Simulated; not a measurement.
# SrS (001) on TaN(001): work function and capacitance, part 2 of 5

Wanted: Δφ, ε and EOT of SrS (001) on TaN(001).

Plane-wave DFT, LDA, built-in PAW.

So far, work function, upper face (eV): step 2 (the bare metal) 3.60.

## (3) Film on the metal, relaxed, 18 atoms, units 1

System of this step: 1 unit of SrS (001) on TaN(001). The cell holds 18 atoms: 8 Ta, 8 N, 1 Sr and 1 S. Cell: a = 4.257 Å, b = 4.257 Å, c = 27.499 Å, α = 90.0°, β = 90.0°, γ = 90.0°. Regions: metal, 16 atoms (8 Ta and 8 N); film, 2 atoms (1 Sr and 1 S). Vacuum lies along c.

The structure is relaxed first, because levels and dipoles at a surface follow the positions of the outer atoms.

File input.yaml:

```yaml
crystal:
  lattice:
    - [4.25678282, 0.0, 0.0]
    - [0.0, 4.25678282, 0.0]
    - [0.0, 0.0, 27.4991153247]
  atoms:
    - { symbol: Ta, position: [0.0, 0.5, 0.327283256] }
    - { symbol: Ta, position: [0.5, 0.0, 0.327283256] }
    - { symbol: "N", position: [0.0, 0.0, 0.327283256] }
    - { symbol: "N", position: [0.5, 0.5, 0.327283256] }
    - { symbol: Ta, position: [0.0, 0.0, 0.407426626] }
    - { symbol: Ta, position: [0.5, 0.5, 0.407426626] }
    - { symbol: "N", position: [0.0, 0.5, 0.407426626] }
    - { symbol: "N", position: [0.5, 0.0, 0.407426626] }
    - { symbol: Ta, position: [0.0, 0.5, 0.487569996] }
    - { symbol: Ta, position: [0.5, 0.0, 0.487569996] }
    - { symbol: "N", position: [0.0, 0.0, 0.487569996] }
    - { symbol: "N", position: [0.5, 0.5, 0.487569996] }
    - { symbol: Ta, position: [0.0, 0.0, 0.5677133661] }
    - { symbol: Ta, position: [0.5, 0.5, 0.5677133661] }
    - { symbol: "N", position: [0.0, 0.5, 0.5677133661] }
    - { symbol: "N", position: [0.5, 0.0, 0.5677133661] }
    - { symbol: Sr, position: [0.5, 0.5, 0.672716744] }
    - { symbol: S, position: [0.0, 0.0, 0.672716744] }
kpoints:
  mp_grid: { grid: [8, 8, 1] }
hamiltonian:
  xc: lda
scf:
  occupations: { method: fermi_dirac, width: 0.1 }
  convergence: { dr2_threshold: 1.0e-09 }
efield:
  axis: 3
  dipole_correction: true
  ramp_position: 0.97
  ramp_width: 0.06
relax:
  f_tol: 0.01
  max_steps: 90
  constraints: [{ sites: [0, 1, 2, 3, 4, 5, 6, 7] }]
output:
  write_potential: true
  write_density: true
  volumetric_format: npy
```

Started as:

```console
> dft run input.yaml --threads 4 --pin off --max-ram 12288MiB --backend cpu --events-out ev --progress --plain --runs-dir out
```

Numbers of over 12 decimals in the logs are rounded to 6 here.

The program printed:

```text
[...]
Crystal: 18 atoms, lattice volume = 498.289 Å³
Basis set: ecut = 420 eV, 9699 PW (Γ)
Bands: 98, of which v1, the nominal top of the filled ones, is band 80 counted from 1 (79 counted from 0)
Symmetry: 8 space group operations
[...]
k-points: 15 of 64
[...]
SCF iter   1: F=—  HF=-84783.441995 eV  |F-HF|=—  |Δ(HF+E_count)|=         —  Δρ=1.14e-2  dr2=5.78e0  ethr=1.77e-3  p=0.137 e·Å  D=4.99e-2 V/Å  ΔV_dip=-1.37 eV  dr2_dipole=2.72e0  V_vac-E_F(+/−)=2.67/4.04 eV  ⟨swp⟩=14.1  Hψ=9370  notcnv=0  defer=1
[...]
SCF iter  12: F=-84783.227578 eV  HF=-84783.227578 eV  |F-HF|=1.46e-11  |Δ(HF+E_count)|=  7.28e-10  Δρ=1.29e-7  dr2=1.82e-10  ethr=1.00e-12  p=0.111 e·Å  D=4.03e-2 V/Å  ΔV_dip=-1.11 eV  dr2_dipole=1.45e-11  V_vac-E_F(+/−)=2.93/4.04 eV  ⟨swp⟩=10.9  Hψ=9804  notcnv=0
SCF 1 converged in 12 iterations: F = -84783.227578 eV  dr2 = 1.82e-10
[...]
relax step   1: F+E_penalty+E_count = -84783.22757769 eV  Δ(F+E_penalty+E_count) = +0.000e0 eV  max|allowed force component| = 4.128e0 eV/Å  Δτ_max = 0.0000 Å  (12 SCF iters, accepted)
[...]
SCF iter  11: F=-84783.923933 eV  HF=-84783.923933 eV  |F-HF|=1.46e-10  |Δ(HF+E_count)|=  2.33e-10  Δρ=2.53e-7  dr2=7.61e-10  ethr=1.00e-12  p=0.176 e·Å  D=6.38e-2 V/Å  ΔV_dip=-1.75 eV  dr2_dipole=1.02e-10  V_vac-E_F(+/−)=2.34/4.09 eV  ⟨swp⟩=12.3  Hψ=11670  notcnv=0
SCF 2 converged in 11 iterations: F = -84783.923933 eV  dr2 = 7.61e-10
[...]
relax step   2: F+E_penalty+E_count = -84783.92393314 eV  Δ(F+E_penalty+E_count) = -6.964e-1 eV  max|allowed force component| = 5.932e-1 eV/Å  Δτ_max = 0.1915 Å  (11 SCF iters, accepted)
[...]
SCF iter  10: F=-84784.019324 eV  HF=-84784.019324 eV  |F-HF|=8.44e-10  |Δ(HF+E_count)|=   2.37e-9  Δρ=2.43e-7  dr2=9.48e-10  ethr=1.00e-12  p=0.179 e·Å  D=6.50e-2 V/Å  ΔV_dip=-1.79 eV  dr2_dipole=3.73e-10  V_vac-E_F(+/−)=2.31/4.10 eV  ⟨swp⟩=11.8  Hψ=11287  notcnv=0
SCF 3 converged in 10 iterations: F = -84784.019324 eV  dr2 = 9.48e-10
relax step   3: F+E_penalty+E_count = -84784.01932392 eV  Δ(F+E_penalty+E_count) = -9.539e-2 eV  max|allowed force component| = 3.884e-1 eV/Å  Δτ_max = 0.0879 Å  (10 SCF iters, accepted)
[...]
relax step   4: F+E_penalty+E_count = -84784.04024972 eV  Δ(F+E_penalty+E_count) = -2.093e-2 eV  max|allowed force component| = 1.778e-1 eV/Å  Δτ_max = 0.0458 Å  (10 SCF iters, accepted)
[...]
relax step   5: F+E_penalty+E_count = -84784.04328175 eV  Δ(F+E_penalty+E_count) = -3.032e-3 eV  max|allowed force component| = 4.720e-2 eV/Å  Δτ_max = 0.0129 Å  (8 SCF iters, accepted)
SCF iter   1: F=—  HF=-84784.043756 eV  |F-HF|=—  |Δ(HF+E_count)|=         —  Δρ=3.14e-4  dr2=7.66e-4  ethr=3.95e-5  p=0.173 e·Å  D=6.30e-2 V/Å  ΔV_dip=-1.73 eV  dr2_dipole=7.24e-5  V_vac-E_F(+/−)=2.35/4.08 eV  ⟨swp⟩=2.9  Hψ=2417  notcnv=0
[...]
SCF iter   8: F=-84784.043789 eV  HF=-84784.043789 eV  |F-HF|=4.80e-10  |Δ(HF+E_count)|=   4.71e-9  Δρ=1.85e-7  dr2=5.94e-10  ethr=1.00e-12  p=0.173 e·Å  D=6.27e-2 V/Å  ΔV_dip=-1.72 eV  dr2_dipole=1.61e-10  V_vac-E_F(+/−)=2.35/4.07 eV  ⟨swp⟩=9.1  Hψ=12309  notcnv=0
SCF 6 converged in 8 iterations: F = -84784.043789 eV  dr2 = 5.94e-10
relax step   6: F+E_penalty+E_count = -84784.04378919 eV  Δ(F+E_penalty+E_count) = -5.074e-4 eV  max|allowed force component| = 4.758e-3 eV/Å  Δτ_max = 0.0097 Å  (8 SCF iters, accepted)
NSCF: frozen V_eff on 15 k-points
[...]
SCF converged after 8 iterations
Free energy (F): -84784.043789 eV
[...]
Internal energy: -84783.808256 eV  (E = F + TS)
E sigma→0 (E₀):  -84783.926023 eV
Entropy (-TS):   -0.235533 eV (-13.085 meV/atom)
Fermi energy:    6.321626 eV
Dipole field:    D = 0.062673 V/Å  (p = 0.172583 e·Å, saw-weighted, corrected)
Work function:   Φ+ = 2.3508 eV   Φ− = 4.0742 eV
[...]
--- Forces (eV/Å), atoms counted from 1 ---
  atom   1  Ta     0.00000000     0.00000000     2.29296697
  atom   2  Ta     0.00000000     0.00000000     2.29296697
  atom   3  N     -0.00000000    -0.00000000    -1.39864628
  atom   4  N     -0.00000000     0.00000000    -1.43397537
  atom   5  Ta    -0.00000000    -0.00000000    -0.85761321
  atom   6  Ta    -0.00000000     0.00000000    -1.17532049
  atom   7  N      0.00000000    -0.00000000     0.14159726
  atom   8  N      0.00000000     0.00000000     0.14159726
  atom   9  Ta    -0.00000000    -0.00000000     0.00108387
  atom  10  Ta     0.00000000     0.00000000     0.00108387
  atom  11  N      0.00000000     0.00000000     0.00143263
  atom  12  N      0.00000000    -0.00000000     0.00191509
  atom  13  Ta    -0.00000000     0.00000000    -0.00304806
  atom  14  Ta    -0.00000000     0.00000000    -0.00475791
  atom  15  N      0.00000000    -0.00000000    -0.00187800
  atom  16  N     -0.00000000     0.00000000    -0.00187800
  atom  17  Sr    -0.00000000    -0.00000000    -0.00194135
  atom  18  S      0.00000000    -0.00000000     0.00397922
  max |Σ_I F_I| component: 4.36e-4 eV/Å
--- Band table (eV; the first three rows and the last of 15) ---
  k-point 0: bands = [... 76 lower, 3.7557, 3.7557, 4.2092, 4.2092, 5.2429, 5.2429, 5.4546, 6.4815, ... 14 higher]
  k-point 1: bands = [... 76 lower, 3.8178, 4.1915, 4.3245, 4.3385, 5.0680, 5.3809, 5.5856, 6.5665, ... 14 higher]
  k-point 2: bands = [... 76 lower, 4.3177, 4.6886, 5.0655, 5.1173, 5.4885, 5.7377, 6.0863, 6.1877, ... 14 higher]
  k-point 14: bands = [... 76 lower, 7.4426, 7.4426, 7.5146, 7.5448, 7.6916, 7.8440, 7.8440, 8.0193, ... 14 higher]
--- Relaxed structure (6 steps of the walk, 6 accepted, 0 SCFs on fresh bases) ---
  F+E_penalty+E_count = -84784.04378919 eV   max|allowed force component| = 4.758e-3 eV/Å
  atoms:
    - { symbol: Ta, position: [0.0, 0.500000, 0.327283256] }
    - { symbol: Ta, position: [0.500000, 0.0, 0.327283256] }
    - { symbol: N, position: [0.0, 0.0, 0.327283256] }
    - { symbol: N, position: [0.500000, 0.500000, 0.327283256] }
    - { symbol: Ta, position: [0.0, 0.0, 0.407427] }
    - { symbol: Ta, position: [0.500000, 0.500000, 0.407427] }
    - { symbol: N, position: [0.0, 0.500000, 0.407427] }
    - { symbol: N, position: [0.500000, 0.0, 0.407427] }
    - { symbol: Ta, position: [7.028383647445864e-18, 0.500000, 0.493170] }
    - { symbol: Ta, position: [0.500000, 0, 0.493170] }
    - { symbol: N, position: [7.531458464730072e-19, 0.0, 0.488170] }
    - { symbol: N, position: [0.500000, 0.500000, 0.487580] }
    - { symbol: Ta, position: [3.21504101003664e-18, 0, 0.570275] }
    - { symbol: Ta, position: [0.500000, 0.500000, 0.563703] }
    - { symbol: N, position: [8.989835460676802e-18, 0.500000, 0.574876] }
    - { symbol: N, position: [0.500000, 0, 0.574876] }
    - { symbol: Sr, position: [0.500000, 0.500000, 0.678533] }
    - { symbol: S, position: [-5.280401573521442e-18, 0, 0.668510] }
```

Wall time 2.5 min (4 threads of Arm Neoverse V1, shared host); peak memory 1.5 GiB; 10 min of CPU time.

The steps of the relaxation:

```
step  energy less that of the first step (eV)  largest force component (eV/Å)
   1                                   0.0000                          4.1282
   2                                  -0.6964                          0.5932
   3                                  -0.7917                          0.3884
   4                                  -0.8127                          0.1778
   5                                  -0.8157                          0.0472
   6                                  -0.8162                          0.0048
```

The run keeps the 8 symmetry operations that it works with, so distortions that break them were not tested.

The atoms that moved most (Å):

```
atom     dx     dy      dz  length
 N16  0.000  0.000   0.197   0.197
 N15  0.000  0.000   0.197   0.197
Sr17  0.000  0.000   0.160   0.160
Ta10  0.000  0.000   0.154   0.154
 Ta9  0.000  0.000   0.154   0.154
 S18  0.000  0.000  -0.116   0.116
Ta14  0.000  0.000  -0.110   0.110
Ta13  0.000  0.000   0.070   0.070
```

Final coordinates:

```xyz
18
Lattice="4.2568 0.0000 0.0000 0.0000 4.2568 0.0000 0.0000 0.0000 27.4991" Properties=species:S:1:pos:R:3
Ta    0.0000    2.1284    9.0000
Ta    2.1284    0.0000    9.0000
N     0.0000    0.0000    9.0000
N     2.1284    2.1284    9.0000
Ta    0.0000    0.0000   11.2039
Ta    2.1284    2.1284   11.2039
N     0.0000    2.1284   11.2039
N     2.1284    0.0000   11.2039
Ta    0.0000    2.1284   13.5617
Ta    2.1284    0.0000   13.5617
N     0.0000    0.0000   13.4242
N     2.1284    2.1284   13.4080
Ta    0.0000    0.0000   15.6821
Ta    2.1284    2.1284   15.5013
N     0.0000    2.1284   15.8086
N     2.1284    0.0000   15.8086
Sr    2.1284    2.1284   18.6591
S     0.0000    0.0000   18.3834
```

Numbers from this step:

* energy at zero smearing: -84783.9260 eV
* work function, upper face: 2.351 eV
* work function, lower face: 4.074 eV
* dipole along the normal: 0.1726 e·Å
* step between the vacuum levels: -1.723 eV

Running mean over 2.204 and then 3.01 Å of the planar mean; the ramp of the sawtooth is left out. The electron's electrostatic potential energy less the Fermi level by z:

```
z (Å)  electron's electrostatic potential energy less the Fermi level (eV)
  3.5                                                                 4.07
  4.0                                                                 4.06
  4.5                                                                 4.05
  5.0                                                                 3.99
  5.5                                                                 3.83
  6.0                                                                 3.36
  6.5                                                                 2.08
  7.0                                                               -0.191
  7.5                                                                -3.00
  8.0                                                                -5.94
  8.5                                                                -8.82
  9.0                                                                -11.4
  9.5                                                                -13.2
 10.0                                                                -14.0
 10.5                                                                -14.1
 11.0                                                                -13.9
 11.5                                                                -13.8
 12.0                                                                -13.8
 12.5                                                                -13.8
 13.0                                                                -14.0
 13.5                                                                -14.1
 14.0                                                                -14.4
 14.5                                                                -14.4
 15.0                                                                -13.8
 15.5                                                                -12.5
 16.0                                                                -10.7
 16.5                                                                -9.15
 17.0                                                                -8.04
 17.5                                                                -7.17
 18.0                                                                -6.43
 18.5                                                                -5.81
 19.0                                                                -5.07
 19.5                                                                -3.85
 20.0                                                                -2.23
 20.5                                                               -0.522
 21.0                                                                0.944
 21.5                                                                 1.83
 22.0                                                                 2.16
 22.5                                                                 2.27
 23.0                                                                 2.32
 23.5                                                                 2.34
 24.0                                                                 2.34
```

The relaxation took 6 steps and lowered the energy by 0.82 eV; the largest force on the free atoms ends at 0.0048 eV/Å.

The work function is now 2.35 eV, -1.25 eV from the bare metal.

## (4) Atoms held, 18 atoms, units 1, field 0.1 V/Å

A sawtooth potential applies the field, turning back in the middle of the vacuum. With the dipole correction the typed value is the field outside the slab. The induced dipole is small, so the SCF threshold is tight.

File input.yaml:

```yaml
crystal:
  lattice:
    - [4.25678282, 0.0, 0.0]
    - [0.0, 4.25678282, 0.0]
    - [0.0, 0.0, 27.4991153247]
  atoms:
    - { symbol: Ta, position: [0.0, 0.5, 0.327283256] }
    - { symbol: Ta, position: [0.5, 0.0, 0.327283256] }
    - { symbol: "N", position: [0.0, 0.0, 0.327283256] }
    - { symbol: "N", position: [0.5, 0.5, 0.327283256] }
    - { symbol: Ta, position: [0.0, 0.0, 0.407426626] }
    - { symbol: Ta, position: [0.5, 0.5, 0.407426626] }
    - { symbol: "N", position: [0.0, 0.5, 0.407426626] }
    - { symbol: "N", position: [0.5, 0.0, 0.407426626] }
    - { symbol: Ta, position: [0.0, 0.5, 0.4931697629] }
    - { symbol: Ta, position: [0.5, 0.0, 0.4931697629] }
    - { symbol: "N", position: [0.0, 0.0, 0.4881700545] }
    - { symbol: "N", position: [0.5, 0.5, 0.4875800277] }
    - { symbol: Ta, position: [0.0, 0.0, 0.5702749053] }
    - { symbol: Ta, position: [0.5, 0.5, 0.5637025738] }
    - { symbol: "N", position: [0.0, 0.5, 0.5748758925] }
    - { symbol: "N", position: [0.5, 0.0, 0.5748758925] }
    - { symbol: Sr, position: [0.5, 0.5, 0.678532871] }
    - { symbol: S, position: [0.0, 0.0, 0.6685096575] }
kpoints:
  mp_grid: { grid: [8, 8, 1] }
hamiltonian:
  xc: lda
scf:
  occupations: { method: fermi_dirac, width: 0.1 }
  convergence: { dr2_threshold: 1.0e-10 }
efield:
  axis: 3
  dipole_correction: true
  ramp_position: 0.97
  ramp_width: 0.06
  amplitude: 0.1
output:
  write_potential: true
  write_density: true
  volumetric_format: npy
```

The program printed:

```text
[...]
Crystal: 18 atoms, lattice volume = 498.289 Å³
Basis set: ecut = 420 eV, 9699 PW (Γ)
Bands: 98, of which v1, the nominal top of the filled ones, is band 80 counted from 1 (79 counted from 0)
Symmetry: 8 space group operations
[...]
k-points: 15 of 64
[...]
SCF iter   1: F=—  HF=-84800.200574 eV  |F-HF|=—  |Δ(HF+E_count)|=         —  Δρ=9.25e-2  dr2=8.03e1  ethr=3.10e-3  p=0.131 e·Å  D=4.75e-2 V/Å  ΔV_dip=-1.31 eV  dr2_dipole=1.98e0  V_vac-E_F(+/−)=7.36/6.14 eV  ⟨swp⟩=14.1  Hψ=8656  notcnv=0  defer=8
[...]
SCF iter  15: F=-84784.068239 eV  HF=-84784.068239 eV  |F-HF|=1.02e-10  |Δ(HF+E_count)|=  4.37e-11  Δρ=7.79e-8  dr2=7.75e-11  ethr=1.00e-12  p=0.316 e·Å  D=1.15e-1 V/Å  ΔV_dip=-3.16 eV  dr2_dipole=1.09e-13  V_vac-E_F(+/−)=2.85/3.48 eV  ⟨swp⟩=22.4  Hψ=8445  notcnv=0
SCF 1 converged in 15 iterations: F = -84784.068239 eV  dr2 = 7.75e-11
[...]
SCF converged after 15 iterations
Free energy (F): -84784.068239 eV
[...]
Internal energy: -84783.833568 eV  (E = F + TS)
E sigma→0 (E₀):  -84783.950903 eV
Entropy (-TS):   -0.234671 eV (-13.037 meV/atom)
Fermi energy:    6.328814 eV
Dipole field:    D = 0.114820 V/Å  (p = 0.316182 e·Å, saw-weighted, corrected)
Work function:   not extracted (applied field tilts the vacuum); planar V_es + V_field profile in the machine report
[...]
--- Band table (eV; the first three rows and the last of 15) ---
  k-point 0: bands = [... 76 lower, 3.7624, 3.7624, 4.2164, 4.2164, 5.2506, 5.2506, 5.4595, 6.5146, ... 14 higher]
  k-point 1: bands = [... 76 lower, 3.8259, 4.1993, 4.3326, 4.3460, 5.0757, 5.3859, 5.5933, 6.5751, ... 14 higher]
  k-point 2: bands = [... 76 lower, 4.3258, 4.6962, 5.0736, 5.1253, 5.4962, 5.7379, 6.0996, 6.1961, ... 14 higher]
  k-point 14: bands = [... 76 lower, 7.4504, 7.4504, 7.5228, 7.5531, 7.6995, 7.8541, 7.8541, 8.0280, ... 14 higher]
```

Elapsed: 58 s, on 4 threads; peak memory 1.7 GiB.

In the SCF lines HF is the Harris–Foulkes energy and dr2 the Hartree energy of the density residual, in eV; the loop may stop once dr2 is under the threshold and the program's other checks hold. Hψ counts applications of the Hamiltonian.

This step gave:

```yaml
energy_at_zero_smearing: -84783.9509 eV
dipole_along_the_normal: 0.3162 e·Å
```

The dipole is 0.316 e·Å.

## (5) Single point, 18 atoms, units 1, field -0.1 V/Å

input.yaml, as its differences from that of step 4:

```diff
@@ -36,3 +36,3 @@
   ramp_width: 0.06
-  amplitude: 0.1
+  amplitude: -0.1
 output:
```

The program printed:

```text
[...]
Crystal: 18 atoms, lattice volume = 498.289 Å³
Basis set: ecut = 420 eV, 9699 PW (Γ)
Bands: 98, of which v1, the nominal top of the filled ones, is band 80 counted from 1 (79 counted from 0)
Symmetry: 8 space group operations
[...]
k-points: 15 of 64
[...]
SCF iter   1: F=—  HF=-84800.222012 eV  |F-HF|=—  |Δ(HF+E_count)|=         —  Δρ=9.26e-2  dr2=8.05e1  ethr=3.10e-3  p=-0.131 e·Å  D=-4.75e-2 V/Å  ΔV_dip=1.31 eV  dr2_dipole=1.81e0  V_vac-E_F(+/−)=6.15/7.39 eV  ⟨swp⟩=13.3  Hψ=8689  notcnv=0  defer=6
[...]
SCF iter  16: F=-84784.033787 eV  HF=-84784.033787 eV  |F-HF|=0.00e0  |Δ(HF+E_count)|=  6.40e-10  Δρ=8.14e-8  dr2=9.16e-11  ethr=1.00e-12  p=0.027 e·Å  D=9.86e-3 V/Å  ΔV_dip=-0.27 eV  dr2_dipole=4.61e-12  V_vac-E_F(+/−)=1.81/4.62 eV  ⟨swp⟩=22.5  Hψ=8605  notcnv=0
SCF 1 converged in 16 iterations: F = -84784.033787 eV  dr2 = 9.16e-11
[...]
SCF converged after 16 iterations
Free energy (F): -84784.033787 eV
[...]
Internal energy: -84783.797206 eV  (E = F + TS)
E sigma→0 (E₀):  -84783.915496 eV
Entropy (-TS):   -0.236581 eV (-13.143 meV/atom)
Fermi energy:    6.308034 eV
Dipole field:    D = 0.009860 V/Å  (p = 0.027152 e·Å, saw-weighted, corrected)
Work function:   not extracted (applied field tilts the vacuum); planar V_es + V_field profile in the machine report
[...]
--- Band table (eV; the first three rows and the last of 15) ---
  k-point 0: bands = [... 76 lower, 3.7436, 3.7436, 4.1963, 4.1963, 5.2289, 5.2289, 5.4434, 6.4407, ... 14 higher]
  k-point 1: bands = [... 76 lower, 3.8033, 4.1778, 4.3102, 4.3245, 5.0540, 5.3694, 5.5718, 6.5517, ... 14 higher]
  k-point 2: bands = [... 76 lower, 4.3034, 4.6747, 5.0510, 5.1028, 5.4744, 5.7313, 6.0669, 6.1729, ... 14 higher]
  k-point 14: bands = [... 76 lower, 7.4284, 7.4284, 7.5000, 7.5300, 7.6774, 7.8291, 7.8291, 8.0043, ... 14 higher]
```

Elapsed: 63 s, on 4 threads; peak memory 1.7 GiB.

Numbers from this step:

| Property | Result |
| --- | --- |
| energy at zero smearing | -84783.9155 eV |
| dipole along the normal | 0.02715 e·Å |

The dipole is 0.0272 e·Å.

[end of part 2 of 5]

[Logs are printed without paths, hosts, clocks, repeated set-up lines and the standing remarks that a program may print on its own settings, such as how far it seeks lower states.]

[Hosts, paths, dates, database ids (printed as entryN), source tags and the programs' standing remarks are cut or masked in the printed files.]

[Maps of the electrostatic potential energy from the program leave out the sawtooth potential of an applied field or a dipole correction, so their vacuum need not be flat; planar profiles and work functions include it.]
